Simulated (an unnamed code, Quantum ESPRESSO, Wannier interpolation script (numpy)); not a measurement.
## 1 ML Co on Ir(001), 1 substrate layers: intrinsic Hall effects

How large a transverse current does the Berry curvature of 1 ML Co on Ir(001), 1 substrate layers drive, and how does it follow the filling?

Calculated with the unnamed code; PBE, plane waves, spinors with spin–orbit coupling; Wannier interpolation.

## Step 1: The starting structure

The cell holds 2 atoms: 1 Ir and 1 Co. Cell: a = 2.709 Å, b = 2.709 Å, c = 15.765 Å, α = 90.0°, β = 90.0°, γ = 90.0°. pseudomorphic film on a typed substrate lattice, hard-sphere layer spacings, unrelaxed, 14 A of vacuum. Vacuum lies along c.

 

## Step 2: SCF on spinors

Without spin–orbit coupling the anomalous Hall conductivity of a collinear magnet vanishes, so the run uses two-component states. It also sets the energy scale for the windows of the Wannier step. With the coupling on, the direction of the moments lowers the symmetry and decides which components may be finite. A path through the zone is solved too, as a test for the model.

Starting order: parallel moments, majority spin along (0.00, 0.00, 1.00).

Input file input.yaml:

```yaml
crystal:
  lattice:
    - [2.709068, 0.0, 0.0]
    - [0.0, 2.709068, 0.0]
    - [0.0, 0.0, 15.764674]
  atoms:
    - { symbol: Ir, position: [0.0, 0.0, 0.444031] }
    - { symbol: Co, position: [0.5, 0.5, 0.555969], spin: 2.0, spin_axis: [0.0, 0.0, 1.0] }
kpoints:
  mp_grid: { grid: [8, 8, 1] }
  band_path:
    path: [[0.0, 0.0, 0.0], [0.0, 0.5, 0.0], [0.5, 0.5, 0.0], [0.0, 0.0, 0.0]]
    npoints: 15
scf:
  occupations: { method: fermi_dirac, width: 0.05 }
  n_extra_bands: 20
  max_iter: 120
hamiltonian:
  xc: pbe
  pseudopotentials: { kind: nc_fr }
magnetization:
  noncollinear: true
  spin_orbit: true
basis:
  ecutwfc: 1040.0
output:
  write_bands: true
  eigenvalues: true
checkpoint:
  write: ck
```

The run is started by

```console
$ dft run input.yaml --threads 2 --pin off --max-ram 6144MiB --backend cpu --events-out ev --progress --plain --runs-dir out
```

Numbers of over 12 decimals in the logs are rounded to 6 here.

The log of the run:

```text
Warning: basis.ecutwfc = 1040 eV is below the records' recommended 1306.14654 eV, and the density's cutoff is lower with it unless basis.ecutrho_ratio is high enough to keep the records' density cutoff: compare with a run at a higher cutoff
scf.n_extra_bands = 20 over 34 filled bands (N_el = 34.0): the run solves 54 bands
Engine: dft, aarch64-unknown-linux-gnu
Pseudopotentials: kind: nc_fr
Pseudopotential: Ir, nc_fr, valence charge 17, recommended cutoff 925.187132 eV (normal), Ir.nc_fr.paw (PseudoDojo's, or run here from an input of PseudoDojo's: the run reads no file of this project's for it)
Pseudopotential: Co, nc_fr, valence charge 17, recommended cutoff 1306.14654 eV (normal), Co.nc_fr.paw (PseudoDojo's, or run here from an input of PseudoDojo's: the run reads no file of this project's for it)
Functional definition: PBE
  parameter kappa = 0.804
  parameter beta = 0.066725
  exchange = pbe_x(kappa = kappa, mu = beta*pi^2/3)
  correlation = pbe_c(beta = beta)
Crystal: 2 atoms, lattice volume = 115.698 Å³
Basis set: ecut = 1040 eV, 8787 PW (Γ)
Bands: 54, of which v1, the nominal top of the filled ones, is band 34 counted from 1 (33 counted from 0)
Symmetry: 4 space group operations + 4 with time reversal
Magnetic group: BNS 99.167 (UNI 827), of the structure as read, at distance tolerance 4.9e-5 Å
k-points: 15 of 64 (time reversal used)
Projection manifold: j_resolved (fully-relativistic pseudo-atomic orbitals)
Non-local potential: Ir, projectors of the file, l = 0: 2, l = 1: 4, l = 2: 4, l = 3: 4
Non-local potential: Co, projectors of the file, l = 0: 2, l = 1: 4, l = 2: 4
Initial density: superposition of atomic densities (neutral atoms: chi_scale 0, normalization atom)
Starting moments: Σ|m| = 2 μB on 1 of 2 sites
Initial wavefunctions: pseudopotential atomic-orbital guess
Functional: x = pbe(κ = 0.804, μ = 0.219515), c = pbe(β = 0.066725)
SCF iter   1: F=—  HF=-7301.534572 eV  |F-HF|=—  |Δ(HF+E_count)|=         —  Δρ=1.06e-1  dr2=2.63e1  dr2_m=1.99e0  ethr=3.10e-3  |M|=9.98e-1 ∫|m|=1.05e0 μB  |m|>n=1.2e-1 m-floor=1.2e-1 τ_xc=0.0e0 mc-row=1.2e-1  β_m=0.30  ⟨swp⟩=14.4  Hψ=6686  notcnv=0  defer=60
preconditioner: auto → none  [metal: Δε(μ)=0.003 eV  Ē_g=10.060 eV  σ=0.050 eV  W_gap=0.02  n_scr=10 (ndim 8)  ℏωp=14.6 eV  f_vac=0.642  D(μ)=4.37/eV (n_scr^D=40)  sad-step TF]
SCF iter   2: F=—  HF=-7302.792519 eV  |F-HF|=—  |Δ(HF+E_count)|=    1.26e0  Δρ=1.50e-1  dr2=5.01e1  dr2_m=1.73e0  ethr=3.10e-3  |M|=2.93e0 ∫|m|=2.95e0 μB  |m|>n=2.2e-2 m-floor=2.3e-2 τ_xc=8.2e-4 mc-row=2.3e-2 uncertified=236  β_m=1.00  ⟨swp⟩=4.0  Hψ=1829  notcnv=0  defer=158
SCF iter   3: F=—  HF=-7300.279701 eV  |F-HF|=—  |Δ(HF+E_count)|=    2.51e0  Δρ=4.09e-2  dr2=1.90e0  dr2_m=8.52e-2  ethr=3.10e-3  |M|=2.64e0 ∫|m|=2.79e0 μB  |m|>n=3.0e-2 m-floor=3.0e-2 τ_xc=3.9e-3 mc-row=3.0e-2 uncertified=7671  β_m=0.30  ⟨swp⟩=3.9  Hψ=1827  notcnv=0  defer=152
SCF iter   4: F=—  HF=-7300.227626 eV  |F-HF|=—  |Δ(HF+E_count)|=   5.21e-2  Δρ=2.32e-2  dr2=9.65e-1  dr2_m=1.00e-1  ethr=3.10e-3  |M|=2.56e0 ∫|m|=2.71e0 μB  |m|>n=3.1e-2 m-floor=5.2e-2 τ_xc=4.4e-3 mc-row=5.2e-2 uncertified=5461  β_m=0.30  ⟨swp⟩=2.5  Hψ=1064  notcnv=0  defer=148
SCF iter   5: F=—  HF=-7300.315931 eV  |F-HF|=—  |Δ(HF+E_count)|=   8.83e-2  Δρ=4.85e-2  dr2=3.46e0  dr2_m=6.25e-1  ethr=2.84e-3  |M|=2.01e0 ∫|m|=2.20e0 μB  |m|>n=1.2e-2 m-floor=2.1e-2 τ_xc=6.4e-3 mc-row=2.1e-2 uncertified=6337  β_m=0.30  ⟨swp⟩=2.9  Hψ=852  notcnv=0  defer=148
SCF iter   6: F=—  HF=-7300.265612 eV  |F-HF|=—  |Δ(HF+E_count)|=   5.03e-2  Δρ=1.71e-2  dr2=2.99e-2  dr2_m=7.84e-2  ethr=2.84e-3  |M|=2.25e0 ∫|m|=2.45e0 μB  |m|>n=1.7e-4 m-floor=3.0e-4 τ_xc=9.0e-3 mc-row=3.0e-4 uncertified=28024  β_m=1.00  ⟨swp⟩=1.5  Hψ=970  notcnv=0  defer=149
SCF iter   7: F=—  HF=-7300.292405 eV  |F-HF|=—  |Δ(HF+E_count)|=   2.68e-2  Δρ=6.19e-3  dr2=2.03e-2  dr2_m=7.77e-3  ethr=8.80e-5  |M|=2.26e0 ∫|m|=2.47e0 μB  |m|>n=0.0e0 m-floor=0.0e0 τ_xc=1.1e-2 mc-row=0.0e0 uncertified=39830  β_m=0.30  ⟨swp⟩=3.9  Hψ=1630  notcnv=0  defer=152
SCF iter   8: F=—  HF=-7300.300404 eV  |F-HF|=—  |Δ(HF+E_count)|=   8.00e-3  Δρ=9.89e-3  dr2=2.25e-1  dr2_m=1.31e-2  ethr=5.98e-5  |M|=2.32e0 ∫|m|=2.53e0 μB  |m|>n=4.2e-2 m-floor=8.4e-2 τ_xc=1.9e-2 mc-row=8.4e-2 uncertified=36947  β_m=1.00  ⟨swp⟩=1.9  Hψ=979  notcnv=0  defer=152
SCF iter   9: F=—  HF=-7300.295143 eV  |F-HF|=—  |Δ(HF+E_count)|=   5.26e-3  Δρ=5.90e-3  dr2=9.82e-3  dr2_m=9.82e-3  ethr=5.98e-5  |M|=2.26e0 ∫|m|=2.48e0 μB  |m|>n=0.0e0 m-floor=0.0e0 τ_xc=2.4e-2 mc-row=0.0e0 uncertified=31504  β_m=0.30  ⟨swp⟩=2.5  Hψ=1035  notcnv=0  defer=152
SCF iter  10: F=—  HF=-7300.296322 eV  |F-HF|=—  |Δ(HF+E_count)|=   1.18e-3  Δρ=5.12e-3  dr2=1.44e-2  dr2_m=7.36e-3  ethr=2.89e-5  |M|=2.25e0 ∫|m|=2.47e0 μB  |m|>n=0.0e0 m-floor=0.0e0 τ_xc=2.3e-2 mc-row=0.0e0 uncertified=37661  β_m=0.30  ⟨swp⟩=1.8  Hψ=835  notcnv=0  defer=152
[...]
spin-set hold released at iteration 13 (site moments contracting): the magnetisation degrees of freedom join the quasi-Newton model from the next iteration; the mixer history was flushed
[...]
SCF iter  17: F=—  HF=-7300.297753 eV  |F-HF|=—  |Δ(HF+E_count)|=   2.76e-4  Δρ=4.83e-4  dr2=7.28e-5  dr2_m=3.07e-5  ethr=6.71e-8  |M|=2.27e0 ∫|m|=2.49e0 μB  |m|>n=8.3e-3 m-floor=8.7e-3 τ_xc=3.0e-2 mc-row=8.7e-3 uncertified=25556  β_m=0.28  ⟨swp⟩=3.2  Hψ=1542  notcnv=0  defer=152
SCF iter  18: F=—  HF=-7300.297766 eV  |F-HF|=—  |Δ(HF+E_count)|=   1.32e-5  Δρ=1.41e-4  dr2=5.95e-6  dr2_m=4.87e-6  ethr=6.71e-8  |M|=2.27e0 ∫|m|=2.49e0 μB  |m|>n=0.0e0 m-floor=0.0e0 τ_xc=3.0e-2 mc-row=0.0e0 uncertified=10664  β_m=0.37  ⟨swp⟩=2.1  Hψ=1183  notcnv=0  defer=152
SCF iter  19: F=—  HF=-7300.297768 eV  |F-HF|=—  |Δ(HF+E_count)|=   2.66e-6  Δρ=9.93e-5  dr2=6.70e-6  dr2_m=2.70e-6  ethr=1.75e-8  |M|=2.27e0 ∫|m|=2.49e0 μB  |m|>n=0.0e0 m-floor=0.0e0 τ_xc=3.1e-2 mc-row=0.0e0 uncertified=705  β_m=0.47  ⟨swp⟩=2.7  Hψ=1220  notcnv=0  defer=152
SCF iter  20: F=—  HF=-7300.297769 eV  |F-HF|=—  |Δ(HF+E_count)|=   9.54e-7  Δρ=5.74e-5  dr2=5.02e-6  dr2_m=8.91e-7  ethr=1.75e-8  |M|=2.27e0 ∫|m|=2.49e0 μB  |m|>n=0.0e0 m-floor=0.0e0 τ_xc=3.1e-2 mc-row=0.0e0 uncertified=6422  β_m=0.44  ⟨swp⟩=2.3  Hψ=944  notcnv=0  defer=152
SCF iter  21: F=—  HF=-7300.297769 eV  |F-HF|=—  |Δ(HF+E_count)|=  3.00e-11  Δρ=3.14e-5  dr2=8.46e-7  dr2_m=2.75e-7  ethr=1.48e-8  |M|=2.27e0 ∫|m|=2.49e0 μB  |m|>n=0.0e0 m-floor=0.0e0 τ_xc=3.1e-2 mc-row=0.0e0 uncertified=6238  β_m=0.58  ⟨swp⟩=1.7  Hψ=791  notcnv=0  defer=152
iter 22 met the thresholds in force, and the SCF goes on: an eigenvalue changes by 0.75 meV, over its tolerance of 0.50 meV (output.eigenvalues, Limitations)
SCF iter  22: F=-7300.297769 eV  HF=-7300.297769 eV  |F-HF|=1.65e-8  |Δ(HF+E_count)|=   8.61e-8  Δρ=5.48e-6  dr2=2.81e-8  dr2_m=1.56e-8  ethr=2.94e-10  |M|=2.27e0 ∫|m|=2.49e0 μB  |m|>n=0.0e0 m-floor=0.0e0 τ_xc=3.1e-2 mc-row=0.0e0 uncertified=430  β_m=0.59  ⟨swp⟩=16.1  Hψ=5371  notcnv=0
SCF iter  23: F=-7300.297769 eV  HF=-7300.297769 eV  |F-HF|=5.56e-7  |Δ(HF+E_count)|=   2.15e-8  Δρ=1.68e-5  dr2=5.88e-7  dr2_m=4.45e-8  ethr=8.27e-11  |M|=2.27e0 ∫|m|=2.49e0 μB  |m|>n=0.0e0 m-floor=0.0e0 τ_xc=3.1e-2 mc-row=0.0e0 uncertified=400  β_m=0.43  ⟨swp⟩=3.5  Hψ=1413  notcnv=0  recentre
SCF iter  24: F=-7300.297769 eV  HF=-7300.297769 eV  |F-HF|=1.17e-7  |Δ(HF+E_count)|=   1.47e-8  Δρ=7.26e-6  dr2=1.26e-7  dr2_m=1.26e-8  ethr=8.27e-11  |M|=2.27e0 ∫|m|=2.49e0 μB  |m|>n=0.0e0 m-floor=0.0e0 τ_xc=3.1e-2 mc-row=0.0e0 uncertified=377  β_m=0.43  ⟨swp⟩=2.5  Hψ=1058  notcnv=0
SCF iter  25: F=-7300.297769 eV  HF=-7300.297769 eV  |F-HF|=6.00e-9  |Δ(HF+E_count)|=  9.30e-10  Δρ=2.49e-6  dr2=6.99e-9  dr2_m=2.20e-9  ethr=8.27e-11  |M|=2.27e0 ∫|m|=2.49e0 μB  |m|>n=0.0e0 m-floor=0.0e0 τ_xc=3.1e-2 mc-row=0.0e0 uncertified=412  ⟨swp⟩=5.5  Hψ=2157  notcnv=0
SCF 1 converged in 25 iterations: F = -7300.297769 eV  dr2 = 6.99e-9
NSCF: frozen V_eff on 46 k-points
SCF converged after 25 iterations
an eigenvalue changed by more than its tolerance at an iteration that met the thresholds in force, so the SCF went on 1 time: the last check found none over its tolerance
Magnetization: |M| = 2.2699 μB,  M = (+0.0000, +0.0000, +2.2699) μB
Absolute magnetization: 2.4905 μB (∫|m|)
  site 0: m = (+0.0000, -0.0000, +0.3391) μB, |m| = 0.3391 μB  (R = 1.07 Å)
  site 1: m = (-0.0000, +0.0000, +1.9286) μB, |m| = 1.9286 μB  (R = 1.07 Å)
Free energy (F): -7300.297769 eV
Harris-Foulkes:  -7300.297769 eV  (|F-HF|=6.00e-9)
Internal energy: -7300.274186 eV  (E = F + TS)
E sigma→0 (E₀):  -7300.285978 eV
Entropy (-TS):   -0.023583 eV (-11.792 meV/atom)
Fermi energy:    1.250343 eV
--- Per-component energies (eV) ---
  E_band       = -1027.643722
  E_kinetic    = 2722.105914
  E_local      = -28330.420552  (includes V_loc(G=0)·N_el)
  E_nonlocal   = -361.599110
  E_hartree    = 12966.490839
  E_xc         = -1355.244168
  E_vxc        = -990.712863  (∫ρ·V_xc dr)
  E_ewald      = 7058.392890
  E_smearing   = -0.023583  (= −TS)
  E_closure    = 0.000000  (closes the sum)
  Σ components = -7300.297769   (vs F -7300.297769, Δ=0.00e0)
--- Band table (eV; the first three rows and the last of 15) ---
  k-point 0: bands = [... 30 lower, 0.1057, 0.1914, 0.9387, 1.2012, 1.2263, 1.6922, 1.7322, 1.8033, ... 16 higher]
  k-point 1: bands = [... 30 lower, 0.0718, 0.4656, 0.9317, 1.0779, 1.1373, 1.2421, 1.4147, 1.6448, ... 16 higher]
  k-point 2: bands = [... 30 lower, 0.0744, 0.3791, 0.6339, 1.0113, 1.1522, 1.3867, 1.4543, 1.8815, ... 16 higher]
  k-point 14: bands = [... 30 lower, 1.1055, 1.8016, 1.9275, 2.0457, 3.5671, 3.7129, 4.8944, 4.9651, ... 16 higher]
```

The job ended after 5.3 min (2 threads of Arm Neoverse N1, shared host; peak memory 1.4 GiB; 11 min of CPU time).

This step gave:

* Fermi energy: 1.250 eV
* magnetization: 2.270 μB

Spin moment about the atom, smooth weight 0.5 Å wide by atom:

```
atom  x (μB)  y (μB)  z (μB)  size
 Ir1    0.00    0.00    0.30  0.30
 Co2    0.00    0.00    1.84  1.84
```

The run ends ferromagnetic, in the typed pattern.

The cutoff lies under the one recommended for these potentials, to save time; total energies need not be converged at it.

## Step 3: The Wannier set

The dense sums are done on a tight-binding model made from this coarse mesh. The frozen window covers the Fermi energy, where the model has to be best; the outer window reaches high to give the trial orbitals states to project on.

Trial orbitals: Ir 6s, Ir 6p, Ir 5d, Co 4s, Co 4p and Co 3d (36 spinor functions). The windows are counted from the Fermi energy of the run before: outer to 38.0 eV above it, frozen to 3.0 eV.

input.yaml, the sections that differ from step 2:

```yaml
kpoints:
  mp_grid: { grid: [8, 8, 1] }
checkpoint:
  read: ck
  post_process_only: true
output:
  wannier:
    kmesh: [5, 5, 1]
    projections:
      - { species: Ir, l: s, shell: 6 }
      - { species: Ir, l: p, shell: 6 }
      - { species: Ir, l: d, shell: 5 }
      - { species: Co, l: s, shell: 4 }
      - { species: Co, l: p, shell: 4 }
      - { species: Co, l: d, shell: 3 }
    seedname: w
    disentanglement: { window: [-6.72, 39.25], frozen_window: [-6.72, 4.25] }
# crystal, scf, hamiltonian, magnetization, basis: as in step 2
```

The log of the run:

```text
[...]
Ir: the file doesn't list 6p, so it is added from the neutral free atom
Co: the file doesn't list 4p, so it is added from the neutral free atom
[...]
Crystal: 2 atoms, lattice volume = 115.698 Å³
Basis set: ecut = 1040 eV, 8787 PW (Γ)
Bands: 54, of which v1, the nominal top of the filled ones, is band 34 counted from 1 (33 counted from 0)
Symmetry: 4 space group operations + 4 with time reversal
[...]
k-points: 15 of 64 (time reversal used)
Projection manifold: j_resolved (fully-relativistic pseudo-atomic orbitals)
[...]
Stability of the state it starts from, as read at its close in the noncollinear treatment: not read negative (Ritz values of 1 − χ₀K, real part plus size of imaginary part, from 0.45 to 0.68, by the mixing steps under the symmetry group of the SCF that read it, where an eigenvalue check first deferred convergence)
Starting moments: Σ|m| = 2 μB on 1 of 2 sites; this step starts from the density that it was given
[...]
NSCF: frozen V_eff on 15 k-points
SCF 1: post-processed at a frozen density
[...]
the Wannier pass solved 8 of the 25 points of its mesh, and has the states at the others by symmetry: states obtained by the crystal's operations at points that were solved too leave a residual of 4.40e-13 eV (read by the count's bands and the next), within 1.11e-5 eV
[...]
post-processed at a frozen density (a non-self-consistent diagonalisation pass)
Frozen density: held to its close (this run's Kohn–Sham map moves it by 1.021 times the closing residual that it is held to, a close tighter than 2.5e-8 e/Å³ being held as that figure; up to 4 times is held)
Magnetization: |M| = 2.2699 μB,  M = (+0.0000, +0.0000, +2.2699) μB
Absolute magnetization: 2.4905 μB (∫|m|)
  site 0: m = (+0.0000, -0.0000, +0.3391) μB, |m| = 0.3391 μB  (R = 1.07 Å)
  site 1: m = (-0.0000, +0.0000, +1.9286) μB, |m| = 1.9286 μB  (R = 1.07 Å)
Free energy (F): -7300.297769 eV
[...]
Internal energy: -7300.274186 eV  (E = F + TS)
E sigma→0 (E₀):  -7300.285978 eV
Entropy (-TS):   -0.023583 eV (-11.792 meV/atom)
Fermi energy:    1.250343 eV
[...]
--- Band table (eV; the first three rows and the last of 15) ---
  k-point 0: bands = [... 30 lower, 0.1057, 0.1914, 0.9387, 1.2012, 1.2263, 1.6922, 1.7322, 1.8033, ... 16 higher]
  k-point 1: bands = [... 30 lower, 0.0718, 0.4656, 0.9317, 1.0779, 1.1373, 1.2421, 1.4147, 1.6448, ... 16 higher]
  k-point 2: bands = [... 30 lower, 0.0744, 0.3791, 0.6339, 1.0113, 1.1522, 1.3867, 1.4543, 1.8815, ... 16 higher]
  k-point 14: bands = [... 30 lower, 1.1055, 1.8016, 1.9275, 2.0457, 3.5671, 3.7129, 4.8944, 4.9651, ... 16 higher]
```

Wall time 14 min (2 threads); peak memory 2.3 GiB.

The run wrote the overlaps, projections and energies for the next step.

## Step 4: Berry-phase sums

Now the model is summed over the zone. Several meshes show the convergence; the finer ones use the symmetry of the state to skip equivalent points.

A script picks the subspace from the projections, lowers the spread by a short descent, and takes spin and orbital operators from the orthonormalised projections. Pairs of states closer than 0.02 eV are damped in the spin and orbital sums (the key broadening serves the optics alone). Meshes are rounded to multiples of the Wannier mesh, and the results are averaged over the point group, which imposes its zeros and equalities. The tops of the windows are set anew from the energies on the Wannier mesh. The cell holds 15.8 Å along the normal, vacuum included. Logs give S/cm of that cell; tables and results give the sheet's conductance, and components with a current or field along the normal have no meaning. The axis is that of the majority spin, which the programs print as a positive magnetization.

Input file berry.in:

```
seed = w
model = projections
fermi_energy = 1.25034
temperature = 300
threads = 2
electrons = 18
moments = 0.000 0.000 0.304  -0.000 -0.000 1.837
meshes = 60 60 1  130 130 1  195 195 1
reduce_mesh = true
outer_window = -6.72 39.17
frozen_window = -6.72 4.25
subspace_iterations = 15
spread_steps = 150
start = atomic
broadening = 0.05
plane = -0.5 -0.5 -0.0  1 0 0  0 1 0
plane_points = 61
node_window = 0.2
node_mesh = 14
tight_binding_limit = true
bands_file = bands.tsv
path = 0 0 0  0 0.5 0  0.5 0.5 0  0 0 0
check_window = 1.5
```

The run is started by

```console
$ python berry.py berry.in
```

The log of the run:

```text
Wannier interpolation of Berry-phase quantities

 bands 163, functions 36, k-points 25 (5 5 1), neighbours 6
 states in the outer window: 132 to 146; frozen: 22 to 26
 subspace: Omega_I = 28.1227 A^2 after 15 iterations; least singular value of the projections 9.03e-02; spread descent 60 steps; share on the trial orbitals 0.9636
 total spread 38.9137 A^2
   n      centre (A)                     spread (A^2)
   1    0.0000    0.0000    7.6574     1.2725
   2    0.0000    0.0000    7.6671     1.2846
   3    0.0000    0.0000    5.8241     1.2300
   4    0.0000    0.0000    5.8226     1.2562
   5    0.0000    0.0000    6.5556     1.5671
   6    0.0000    0.0000    6.5604     1.5798
[...]
sums are averaged over 8 operations of the point group (4 with time reversal)
 Fermi level of the model for 18 electrons at 300 K: 1.2226 eV (-28 meV from the typed one)

 bands on the path within 1.5 eV of the Fermi level: miss against the run's own, r.m.s. 9.2 meV, largest 78 meV (908 levels)
 model ready after 14 s

 anomalous Hall conductivity at the Fermi level (S/cm)
   mesh            T = 0: yz          zx          xy    |  T: yz          zx          xy       seconds   points summed
   60   60    1          0.0         0.0       -56.1  |         0.0         0.0      -305.5       9.2      3600
  130  130    1          0.0         0.0       -65.0  |         0.0         0.0      -319.9       6.8      2625
  195  195    1          0.0         0.0       -59.2  |         0.0         0.0      -326.8      13.5      5250
 mesh 60 60 1: spin Hall z:xy x:yz y:zx      22.6      12.1     -14.4; orbital     985.3    -255.2     618.3; Nernst   0.000   0.000   0.285
 mesh 130 130 1: spin Hall z:xy x:yz y:zx      14.3      13.0     -16.2; orbital     983.8    -253.8     624.6; Nernst   0.000   0.000   0.538
 mesh 195 195 1: spin Hall z:xy x:yz y:zx      15.3      13.0     -15.4; orbital     984.3    -253.9     621.7; Nernst   0.000   0.000   0.539
 without the off-diagonal position elements, mesh 130 130 1, at T:         0.0         0.0      -314.9
 largest part removed by the averaging on the shifted mesh 60 60 1 (noise of model and mesh): ahc 0, shc 35, ohc 154

 at the Fermi level, T = 300 K: states below 18.000, density of states 2.833 /eV a cell
 anomalous Nernst conductivity yz zx xy (A/(m K)):     0.000     0.000     0.539
 plasma energies xx yy zz (eV):    3.071    3.071    0.000
 spin moment of the model (muB):    0.000    0.000    2.445
 orbital moment about the atoms (muB):   0.0000   0.0000   0.1467
 spin Hall conductivity ((hbar/e) S/cm); rows current, columns field
   x         0.0        0.0        0.0
             0.0        0.0       13.0
             0.0       15.4        0.0
   y         0.0        0.0      -13.0
             0.0        0.0        0.0
           -15.4        0.0        0.0
   z         0.0       15.3        0.0
           -15.3        0.0        0.0
             0.0        0.0        0.0
 orbital (atom-centred) Hall conductivity ((hbar/e) S/cm); rows current, columns field
   x         0.0        0.0        0.0
             0.0        0.0     -253.9
             0.0     -621.7        0.0
   y         0.0        0.0      253.9
             0.0        0.0        0.0
           621.7        0.0        0.0
   z         0.0      984.3        0.0
          -984.3        0.0        0.0
             0.0        0.0        0.0
 Berry curvature dipole D_ab:   0.0000   0.0144   0.0000  -0.0144   0.0000   0.0000   0.0000   0.0000   0.0000

[...]
curvature map on 61 x 61 points: largest |Omega| x y z (A^2)       28.3       28.3      660.8

 touching points of neighbouring bands within 0.2 eV: 0 found (1 s; the search isn't exhaustive)
    k (fractional)              lower band  E-EF (eV)  Chern number

 done after 55 s
```

The job ended after 56 s (2 threads; peak memory 0.35 GiB).

The model's spin moment lies too far from the self-consistent one (limit: 5 % plus 0.06 μB), so its sums are not taken as properties.

This step gave:

| Item | Value |
| --- | --- |
| least singular value of the projections | 0.09030 |
| miss along the path near the Fermi energy, r.m.s. | 0.009214 eV |
| miss along the path near the Fermi energy, largest | 0.07820 eV |

[end of part 1 of 2]

[Logs and program files are shortened in this print: banners, set-up blocks, solver, clock and traceback lines can be left out without a mark of their own.]

[Logs are printed without paths, hosts, clocks, repeated set-up lines and the standing remarks that a program may print on its own settings, such as how far it seeks lower states.]

[Hosts, paths, dates, database ids (printed as entryN), source tags and the programs' standing remarks are cut or masked in the printed files.]

[Where a cell is said to come from a database of computed structures, the database is the Materials Project.]

[Lattice constants of own cells that a recipe calls measured were typed without a cited source.]

[This study's Quantum ESPRESSO runs used version 7.5.]
